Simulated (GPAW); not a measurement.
Entries from a set of simulations; values are calculated unless marked as measured. Some values are withheld and marked by numbers in brackets.

### Screening of a field by 1T-BiSCl monolayer

The cell holds 3 atoms: 1 Cl, 1 Bi and 1 S. Cell: a = 4.063 Å, b = 4.063 Å, c = 19.186 Å, α = 90.0°, β = 90.0°, γ = 120.0°. Vacuum lies along c.

| Item | Value |
| --- | --- |
| method | GPAW, PAW setups; slab in vacuum (and 2 further levels or steps) |
| program | GPAW 26.7.0 |
| settings of one run | mode pw, cutoff 400 eV, PBE, k mesh (9, 9), fermi-dirac smearing, smearing width 0.05 eV, nbands 160, dipole on, probe 5.8 Å, vac 8 Å |
| cost | 10 runs, 14 min in all on 1 thread of Intel Xeon Platinum 8223CL at 3.00GHz (Skylake/Cascade Lake), shared host (the runs of this entry) |
| notes | The levels nearest the Fermi level on the mesh lie 1.78 eV apart, so the slab is gapped there: the smearing puts the Fermi level inside the gap, and from either face the ionisation energy is the work function plus 0.95 eV. Both are Kohn-Sham levels on the mesh, and semilocal gaps are too small, so the affinity tends to come out too large and the ionisation energy too small. The relaxation of atoms and cell ran in a fully periodic cell without the dipole layer, so the atoms of this polar layer felt a small spurious field. The layer’s cell and atoms come from the relaxation; spin-orbit coupling and temperature are left out. |
| work function, upper and lower face (Fermi level placed in the gap by the smearing) | 5.771 and 6.057 eV |
| ionisation energy from the upper face (highest filled level on the mesh) | 6.72 eV |
| electron affinity from the upper face (lowest empty Kohn-Sham level on the mesh) | 4.94 eV |
| dipole along the normal | 0.0226 e Å |
| induced dipole per field | [1] |
| out-of-plane polarisability per area, α/(ε0 A) | 4.63 Å |

Fill in the bracketed values.

[1] induced dipole per field (1T-BiSCl monolayer): 0.366 e Å per V/Å. The field induces 0.366 e Å per V/Å, a polarisable thickness α/(ε0 A) of 4.63 Å beside 3.19 Å between the outermost nuclei. A perfect conductor would give the distance between its two image planes; a dielectric of thickness t gives t(1 - 1/ε).

[Hosts, paths, dates, database ids (printed as entryN), source tags and the programs' standing remarks are cut or masked in the printed files.]
